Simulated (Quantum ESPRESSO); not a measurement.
# 2H-MoSSe, 1 layer, stepped through biaxial strain, part 4 of 8

Wanted: a table for 2H-MoSSe, 1 layer against biaxial strain, and what can be fitted to it.

Quantum ESPRESSO 7.5; plane-wave DFT, PBE, GBRV ultrasoft pseudopotentials.

So far. Step 2 (Relaxing cell and ions of the reference):  The last row is no step: it is a fresh SCF in the final cell with a new plane-wave basis, +0 meV from the row before. Step 3 (Relaxation with pw.x, -4 %): The relaxation lowers the energy by 14 meV an atom.

### 6. Band structure, -4 %

Bands along a path place the edges.

Contents of m0.bands.in:

```
&control
  prefix = 'm0.bands'
  outdir = './out'
  pseudo_dir = './pseudo'
  calculation = 'bands'
  tefield = .true.
  dipfield = .true.
/
&system
  ibrav = 0
  nat = 3
  ntyp = 3
  ecutwfc = 40
  ecutrho = 200
  occupations = 'smearing'
  smearing = 'fd'
  degauss = 0.002
  edir = 3
  emaxpos = 0.97
  eopreg = 0.04
  eamp = 0.0
  nbnd = 19
/
&electrons
  conv_thr = 1e-07
  mixing_beta = 0.4
  electron_maxstep = 120
  mixing_mode = 'plain'
/
ATOMIC_SPECIES
  Se  78.9710  se_pbe_v1.uspp.F.UPF
  Mo  95.9500  mo_pbe_v1.uspp.F.UPF
  S   32.0600  s_pbe_v1.4.uspp.F.UPF
CELL_PARAMETERS angstrom
  3.11960051616000 0.00000000000000 0.00000000000000
  -1.55980025760000 2.70165329664000 0.00000000000000
  0.00000000000000 0.00000000000000 18.39307137800000
ATOMIC_POSITIONS crystal
  Se  0.333333333300 0.666666666700 0.409962201000
  Mo  0.000000000000 0.000000000000 0.505309609000
  S   0.333333333300 0.666666666700 0.590811446800
K_POINTS crystal_b
4
  0.0000000000 0.0000000000 0.0000000000 12
  0.5000000000 0.0000000000 0.0000000000 12
  0.3333333333 0.3333333333 0.0000000000 12
  0.0000000000 0.0000000000 0.0000000000 1
```

The run is started by

```
$ cp -r out/m0.scf.save out/m0.bands.save
$ cp out/m0.scf.xml out/m0.bands.xml
$ OMP_NUM_THREADS=1 mpirun -n 4 pw.x -nk 4 -in m0.bands.in > m0.bands.out
```

The log of the run:

```text
[banner, memory and clock lines left out]
Program PWSCF v.7.5 starts

          URL

     Presently no symmetry can be used with electric field

     Atomic positions and unit cell read from directory:
     ./out/m0.bands.save/

     G-vector sticks info

     bravais-lattice index     =            0
     lattice parameter (alat)  =       5.8952  a.u.
     unit-cell volume          =    1046.1151 (a.u.)^3
     number of atoms/cell      =            3
     number of atomic types    =            3
     number of electrons       =        26.00
     number of Kohn-Sham states=           19
     kinetic-energy cutoff     =      40.0000  Ry
     charge density cutoff     =     200.0000  Ry
     Exchange-correlation=  SLA  PW   PBX  PBC
                           (   1   4   3   4   0   0   0)

     celldm(1)=   5.895191  celldm(2)=   0.000000  celldm(3)=   0.000000
     celldm(4)=   0.000000  celldm(5)=   0.000000  celldm(6)=   0.000000

     crystal axes: (cart. coord. in units of alat)
               a(1) = (   1.000000   0.000000   0.000000 )
               a(2) = (  -0.500000   0.866025   0.000000 )
               a(3) = (   0.000000   0.000000   5.895970 )

     reciprocal axes: (cart. coord. in units 2 pi/alat)
               b(1) = (  1.000000  0.577350 -0.000000 )
               b(2) = (  0.000000  1.154701  0.000000 )
               b(3) = (  0.000000 -0.000000  0.169607 )

     PseudoPot. # 1 for Se read from file:
     ./pseudo/se_pbe_v1.uspp.F.UPF
     Pseudo is Ultrasoft + core correction, Zval =  6.0
     Generated by new atomic code, or converted to UPF format
     Using radial grid of  877 points,  6 beta functions with:
                l(1) =   0
                l(2) =   0
                l(3) =   1
                l(4) =   1
                l(5) =   2
                l(6) =   2
     Q(r) pseudized with  8 coefficients,  rinner =    1.300   1.300   1.300
                                                       1.300   1.300

     PseudoPot. # 2 for Mo read from file:
     ./pseudo/mo_pbe_v1.uspp.F.UPF
     Pseudo is Ultrasoft + core correction, Zval = 14.0
     Generated by new atomic code, or converted to UPF format
     Using radial grid of  889 points,  6 beta functions with:
                l(1) =   0
                l(2) =   0
                l(3) =   1
                l(4) =   1
                l(5) =   2
                l(6) =   2
     Q(r) pseudized with  6 coefficients,  rinner =    1.000   1.000   1.000
                                                       1.000   1.000

     PseudoPot. # 3 for S  read from file:
     ./pseudo/s_pbe_v1.4.uspp.F.UPF
     Pseudo is Ultrasoft + core correction, Zval =  6.0
     Generated by new atomic code, or converted to UPF format
     Using radial grid of  907 points,  6 beta functions with:
                l(1) =   0
                l(2) =   0
                l(3) =   1
                l(4) =   1
                l(5) =   2
                l(6) =   2
     Q(r) pseudized with  8 coefficients,  rinner =    1.300   1.300   1.300
                                                       1.300   1.300

     atomic species   valence    mass     pseudopotential
     Se                6.00    78.97100     Se( 1.00)
     Mo               14.00    95.95000     Mo( 1.00)
     S                 6.00    32.06000     S ( 1.00)

     No symmetry found

   Cartesian axes

     site n.     atom                  positions (alat units)
         1        Se     tau(   1) = (   0.0000000   0.5773503   2.4171249  )
         2        Mo     tau(   2) = (   0.0000000   0.0000000   2.9792903  )
         3        S      tau(   3) = (   0.0000000   0.5773503   3.4834066  )

     number of k points=    37  Fermi-Dirac smearing, width (Ry)=  0.0020
                       cart. coord. in units 2pi/alat
        k(    1) = (   0.0000000   0.0000000   0.0000000), wk =   0.0540541
        k(    2) = (   0.0416667   0.0240563   0.0000000), wk =   0.0540541
        k(    3) = (   0.0833333   0.0481125   0.0000000), wk =   0.0540541
        k(    4) = (   0.1250000   0.0721688   0.0000000), wk =   0.0540541
        k(    5) = (   0.1666667   0.0962250   0.0000000), wk =   0.0540541
        k(    6) = (   0.2083333   0.1202813   0.0000000), wk =   0.0540541
        k(    7) = (   0.2500000   0.1443376   0.0000000), wk =   0.0540541
        k(    8) = (   0.2916667   0.1683938   0.0000000), wk =   0.0540541
        k(    9) = (   0.3333333   0.1924501   0.0000000), wk =   0.0540541
        k(   10) = (   0.3750000   0.2165064   0.0000000), wk =   0.0540541
        k(   11) = (   0.4166667   0.2405626   0.0000000), wk =   0.0540541
        k(   12) = (   0.4583333   0.2646189   0.0000000), wk =   0.0540541
        k(   13) = (   0.5000000   0.2886751   0.0000000), wk =   0.0540541
        k(   14) = (   0.4861111   0.3127314   0.0000000), wk =   0.0540541
        k(   15) = (   0.4722222   0.3367877   0.0000000), wk =   0.0540541
        k(   16) = (   0.4583333   0.3608439   0.0000000), wk =   0.0540541
        k(   17) = (   0.4444444   0.3849002   0.0000000), wk =   0.0540541
        k(   18) = (   0.4305556   0.4089564   0.0000000), wk =   0.0540541
        k(   19) = (   0.4166667   0.4330127   0.0000000), wk =   0.0540541
        k(   20) = (   0.4027778   0.4570690   0.0000000), wk =   0.0540541
        k(   21) = (   0.3888889   0.4811252   0.0000000), wk =   0.0540541
        k(   22) = (   0.3750000   0.5051815   0.0000000), wk =   0.0540541
        k(   23) = (   0.3611111   0.5292377   0.0000000), wk =   0.0540541
        k(   24) = (   0.3472222   0.5532940   0.0000000), wk =   0.0540541
        k(   25) = (   0.3333333   0.5773503   0.0000000), wk =   0.0540541
        k(   26) = (   0.3055556   0.5292377   0.0000000), wk =   0.0540541
        k(   27) = (   0.2777778   0.4811252   0.0000000), wk =   0.0540541
        k(   28) = (   0.2500000   0.4330127   0.0000000), wk =   0.0540541
        k(   29) = (   0.2222222   0.3849002   0.0000000), wk =   0.0540541
        k(   30) = (   0.1944444   0.3367877   0.0000000), wk =   0.0540541
        k(   31) = (   0.1666667   0.2886751   0.0000000), wk =   0.0540541
        k(   32) = (   0.1388889   0.2405626   0.0000000), wk =   0.0540541
        k(   33) = (   0.1111111   0.1924501   0.0000000), wk =   0.0540541
        k(   34) = (   0.0833333   0.1443376   0.0000000), wk =   0.0540541
        k(   35) = (   0.0555556   0.0962250   0.0000000), wk =   0.0540541
        k(   36) = (   0.0277778   0.0481125   0.0000000), wk =   0.0540541
        k(   37) = (   0.0000000   0.0000000   0.0000000), wk =   0.0540541

     Dense  grid:    49903 G-vectors     FFT dimensions: (  27,  27, 160)

[...]
k = 0.1667 0.0962 0.0000 (  4424 PWs)   bands (ev):

   -60.4248 -34.6348 -34.4293 -34.3412 -13.8634 -12.7703  -4.9896  -2.9770
    -2.4766  -1.6672  -0.9367  -0.9007  -0.2317   2.4170   3.0723   3.1693
     4.0225   5.1876   5.9626

          k = 0.2083 0.1203 0.0000 (  4436 PWs)   bands (ev):

   -60.4190 -34.6236 -34.4837 -34.3537 -13.6312 -12.6451  -4.7910  -3.2903
    -2.8165  -1.7247  -1.1105  -0.9011  -0.3838   2.1717   2.9948   3.1457
     4.1898   5.4981   6.2763

          k = 0.2500 0.1443 0.0000 (  4446 PWs)   bands (ev):

   -60.4128 -34.6116 -34.5415 -34.3670 -13.3650 -12.5030  -4.6631  -3.5641
    -3.1926  -1.8741  -1.3361  -0.7524  -0.5712   2.0910   2.8473   3.3076
     4.3361   5.8678   6.6469

          k = 0.2917 0.1684 0.0000 (  4466 PWs)   bands (ev):

   -60.4066 -34.6011 -34.5973 -34.3803 -13.0769 -12.3515  -4.7079  -3.7979
    -3.5083  -2.0493  -1.5367  -0.7264  -0.5651   2.1525   2.7488   3.5162
     4.4518   6.2885   7.0594

          k = 0.3333 0.1925 0.0000 (  4466 PWs)   bands (ev):

   -60.4007 -34.6519 -34.5882 -34.3927 -12.7840 -12.1995  -4.9335  -4.1246
    -3.6125  -2.2142  -1.6921  -0.7836  -0.3879   2.3131   2.7109   3.7290
     4.5359   6.7411   7.4715

          k = 0.3750 0.2165 0.0000 (  4474 PWs)   bands (ev):

   -60.3957 -34.6971 -34.5785 -34.4033 -12.5094 -12.0576  -5.2379  -4.4505
    -3.6514  -2.3523  -1.8032  -0.7243  -0.2468   2.5314   2.7299   3.9089
     4.5920   7.1645   7.4937

          k = 0.4167 0.2406 0.0000 (  4460 PWs)   bands (ev):

   -60.3918 -34.7316 -34.5711 -34.4114 -12.2825 -11.9372  -5.5290  -4.7008
    -3.6991  -2.4555  -1.8771  -0.5947  -0.1511   2.7671   2.7841   4.0312
     4.6260   6.9066   7.6015

          k = 0.4583 0.2646 0.0000 (  4474 PWs)   bands (ev):

   -60.3894 -34.7531 -34.5664 -34.4165 -12.1341 -11.8521  -5.7367  -4.8559
    -3.7419  -2.5189  -1.9193  -0.4730  -0.0981   2.8386   2.9647   4.0907
     4.6436   6.5158   7.8585

          k = 0.5000 0.2887 0.0000 (  4488 PWs)   bands (ev):

   -60.3886 -34.7605 -34.5648 -34.4182 -12.0832 -11.8202  -5.8119  -4.9084
    -3.7588  -2.5403  -1.9330  -0.4242  -0.0815   2.8611   3.0462   4.1053
     4.6489   6.3672   7.9629

          k = 0.4861 0.3127 0.0000 (  4478 PWs)   bands (ev):

   -60.3885 -34.7594 -34.5646 -34.4204 -12.0787 -11.8167  -5.8004  -4.9089
    -3.7535  -2.5597  -1.9255  -0.5106  -0.0467   2.8444   3.0728   4.1263
     4.5911   6.3783   8.0449

          k = 0.4722 0.3368 0.0000 (  4480 PWs)   bands (ev):

   -60.3882 -34.7563 -34.5641 -34.4269 -12.0653 -11.8063  -5.7662  -4.9110
    -3.7383  -2.6121  -1.9075  -0.7139   0.0081   2.8097   3.1343   4.1879
     4.4365   6.4088   8.2684

          k = 0.4583 0.3608 0.0000 (  4476 PWs)   bands (ev):

   -60.3878 -34.7511 -34.5633 -34.4373 -12.0437 -11.7894  -5.7097  -4.9160
    -3.7143  -2.6840  -1.8880  -0.9841   0.0493   2.7715   3.2091   4.2207
     4.2908   6.4542   8.4729

          k = 0.4444 0.3849 0.0000 (  4480 PWs)   bands (ev):

   -60.3872 -34.7439 -34.5622 -34.4515 -12.0148 -11.7668  -5.6321  -4.9255
    -3.6836  -2.7617  -1.8746  -1.2988   0.0769   2.7317   3.2850   3.9919
     4.4191   6.5122   8.6141

          k = 0.4306 0.4090 0.0000 (  4474 PWs)   bands (ev):

   -60.3865 -34.7348 -34.5609 -34.4688 -11.9801 -11.7395  -5.5351  -4.9412
    -3.6495  -2.8332  -1.8735  -1.6395   0.0980   2.6882   3.3499   3.7743
     4.5733   6.5825   8.7471

          k = 0.4167 0.4330 0.0000 (  4486 PWs)   bands (ev):

   -60.3858 -34.7240 -34.5594 -34.4887 -11.9415 -11.7086  -5.4218  -4.9628
    -3.6165  -2.8896  -2.0019  -1.8752   0.1196   2.6385   3.3664   3.6212
     4.7417   6.6652   8.8687

          k = 0.4028 0.4571 0.0000 (  4498 PWs)   bands (ev):

   -60.3850 -34.7115 -34.5579 -34.5104 -11.9011 -11.6759  -5.2992  -4.9849
    -3.5915  -2.9256  -2.3448  -1.9040   0.1472   2.5822   3.2709   3.6051
     4.9128   6.7610   8.9011

          k = 0.3889 0.4811 0.0000 (  4506 PWs)   bands (ev):

   -60.3843 -34.6978 -34.5565 -34.5331 -11.8616 -11.6433  -5.1929  -4.9825
    -3.5871  -2.9399  -2.6619  -1.9425   0.1831   2.5213   3.1398   3.6540
     5.0743   6.8707   8.6482

          k = 0.3750 0.5052 0.0000 (  4492 PWs)   bands (ev):

   -60.3836 -34.6830 -34.5559 -34.5551 -11.8258 -11.6130  -5.1600  -4.8982
    -3.6273  -2.9482  -2.9028  -1.9902   0.2259   2.4613   3.0287   3.7117
     5.2140   6.9956   8.3105

          k = 0.3611 0.5292 0.0000 (  4504 PWs)   bands (ev):

   -60.3831 -34.6679 -34.5774 -34.5542 -11.7968 -11.5877  -5.1770  -4.7583
    -3.7368  -3.0762  -2.9098  -2.0403   0.2695   2.4094   2.9487   3.7635
     5.3209   7.1369   7.9907

          k = 0.3472 0.5533 0.0000 (  4508 PWs)   bands (ev):

   -60.3827 -34.6541 -34.5953 -34.5535 -11.7773 -11.5703  -5.1980  -4.6241
    -3.8805  -3.1367  -2.8890  -2.0813   0.3041   2.3738   2.9018   3.8003
     5.3871   7.2927   7.7171

          k = 0.3333 0.5774 0.0000 (  4488 PWs)   bands (ev):

   -60.3826 -34.6475 -34.6035 -34.5532 -11.7702 -11.5638  -5.2070  -4.5621
    -3.9531  -3.1496  -2.8789  -2.0984   0.3180   2.3612   2.8868   3.8141
     5.4091   7.4153   7.5528

          k = 0.3056 0.5292 0.0000 (  4504 PWs)   bands (ev):

   -60.3832 -34.6639 -34.5801 -34.5544 -11.8036 -11.5937  -5.1606  -4.7272
    -3.7177  -3.1234  -2.9284  -2.0173   0.2544   2.4006   2.9369   3.7537
     5.3303   7.2476   7.8977

          k = 0.2778 0.4811 0.0000 (  4492 PWs)   bands (ev):

   -60.3851 -34.6789 -34.5582 -34.5426 -11.9166 -11.6844  -5.0197  -4.8755
    -3.3768  -3.0737  -2.9801  -1.8059   0.0915   2.4285   3.0516   3.6026
     5.1399   7.3139   8.3196

          k = 0.2500 0.4330 0.0000 (  4494 PWs)   bands (ev):

   -60.3886 -34.6782 -34.5649 -34.5040 -12.1222 -11.8216  -4.9503  -4.6835
    -3.2952  -3.1253  -2.6528  -1.5398  -0.0852   2.3101   3.1650   3.4308
     4.9238   7.5822   8.2604

          k = 0.2222 0.3849 0.0000 (  4482 PWs)   bands (ev):

   -60.3936 -34.6599 -34.5744 -34.4668 -12.4087 -11.9873  -4.8391  -4.2865
    -3.3763  -3.1302  -2.2035  -1.2771  -0.2018   2.0797   3.2109   3.2352
     4.7533   7.4675   8.1589

          k = 0.1944 0.3368 0.0000 (  4472 PWs)   bands (ev):

   -60.3997 -34.6247 -34.5863 -34.4324 -12.7434 -12.1691  -4.6622  -3.8166
    -3.4698  -3.0733  -1.7616  -1.0643  -0.2496   1.8868   3.0085   3.1740
     4.6362   6.8668   7.6189

          k = 0.1667 0.2887 0.0000 (  4470 PWs)   bands (ev):

   -60.4068 -34.6001 -34.5757 -34.4017 -13.0918 -12.3552  -4.5415  -3.5951
    -3.2565  -2.8641  -1.3760  -0.9366  -0.2695   1.8470   2.8439   3.0767
     4.5240   6.2986   7.0649

          k = 0.1389 0.2406 0.0000 (  4458 PWs)   bands (ev):

   -60.4142 -34.6142 -34.5182 -34.3753 -13.4257 -12.5338  -4.6239  -3.4322
    -2.9223  -2.4078  -1.1663  -0.8474  -0.2605   1.9742   2.8315   2.9846
     4.3710   5.8010   6.5724

          k = 0.1111 0.1925 0.0000 (  4446 PWs)   bands (ev):

   -60.4213 -34.6280 -34.4578 -34.3536 -13.7238 -12.6945  -4.8494  -3.1310
    -2.6198  -1.9123  -1.1886  -0.7199  -0.2022   2.2348   2.9445   2.9986
     4.1694   5.3834   6.1551

          k = 0.0833 0.1443 0.0000 (  4424 PWs)   bands (ev):

   -60.4276 -34.6402 -34.4015 -34.3368 -13.9705 -12.8283  -5.0962  -2.7912
    -2.3146  -1.7047  -1.0730  -0.6549  -0.1408   2.6277   3.0132   3.2331
     3.9477   5.0513   5.8223

          k = 0.0556 0.0962 0.0000 (  4424 PWs)   bands (ev):

   -60.4326 -34.6498 -34.3556 -34.3248 -14.1544 -12.9287  -5.3022  -2.4691
    -2.0599  -1.7767  -0.7962  -0.6206  -0.1263   3.1021   3.1787   3.4237
     3.7736   4.8070   5.5805

          k = 0.0278 0.0481 0.0000 (  4423 PWs)   bands (ev):

   -60.4358 -34.6559 -34.3256 -34.3176 -14.2678 -12.9908  -5.4363  -2.2113
    -1.9204  -1.8624  -0.6099  -0.5780  -0.1507   3.3300   3.4361   3.5824
     3.7546   4.6491   5.4334

          k = 0.0000 0.0000 0.0000 (  4383 PWs)   bands (ev):

   -60.4369 -34.6580 -34.3152 -34.3152 -14.3061 -13.0119  -5.4826  -2.0974
    -1.8944  -1.8944  -0.5510  -0.5510  -0.1694   3.4085   3.4085   3.7816
     3.7816   4.5876   5.3837

     XML data file, pseudopotentials, collected wavefunctions

                                        0.00s GPU  (     637 calls)
[key lines of the parts left out:]
Dipole field         -0.0008 Ry au,
```

Run time: 17 s. Hardware: 4 MPI ranks of Arm Neoverse V2, shared host; peak memory 0.32 GiB.

Band numbers count within the set of bands kept for display. The electronic bands at the labelled points (eV, zero at the highest filled level of the SCF mesh; v1 is the highest filled band, c1 the lowest empty one):

| point | v4 | v3 | v2 | v1 | c1 | c2 | c3 | c4 |
| --- | --- | --- | --- | --- | --- | --- | --- | --- |
| Γ | -2.21 | -0.87 | -0.87 | -0.49 | 3.09 | 3.09 | 3.46 | 3.46 |
| halfway | -2.19 | -1.65 | -1.07 | -0.89 | 1.77 | 2.53 | 2.99 | 4.02 |
| M | -2.86 | -2.25 | -0.74 | -0.40 | 2.54 | 2.73 | 3.79 | 4.33 |
| halfway | -3.21 | -2.32 | -2.19 | -0.20 | 2.32 | 3.05 | 3.30 | 4.42 |
| K | -3.47 | -3.20 | -2.42 | 0.00 | 2.04 | 2.57 | 3.50 | 5.09 |
| halfway | -3.18 | -1.69 | -1.25 | -0.59 | 1.53 | 2.53 | 2.76 | 4.21 |
| Γ | -2.21 | -0.87 | -0.87 | -0.49 | 3.09 | 3.09 | 3.46 | 3.46 |

Along this path the valence top lies at K and the conduction bottom between K and Γ.

(Continued in part 5 of 8.)

[Logs are printed without paths, hosts, clocks, repeated set-up lines and the standing remarks that a program may print on its own settings, such as how far it seeks lower states.]

[Hosts, paths, dates, database ids (printed as entryN), source tags and the programs' standing remarks are cut or masked in the printed files.]

[Maps of the electrostatic potential energy from the unnamed code leave out the sawtooth potential of an applied field or a dipole correction, so their vacuum need not be flat; planar profiles and work functions include it.]
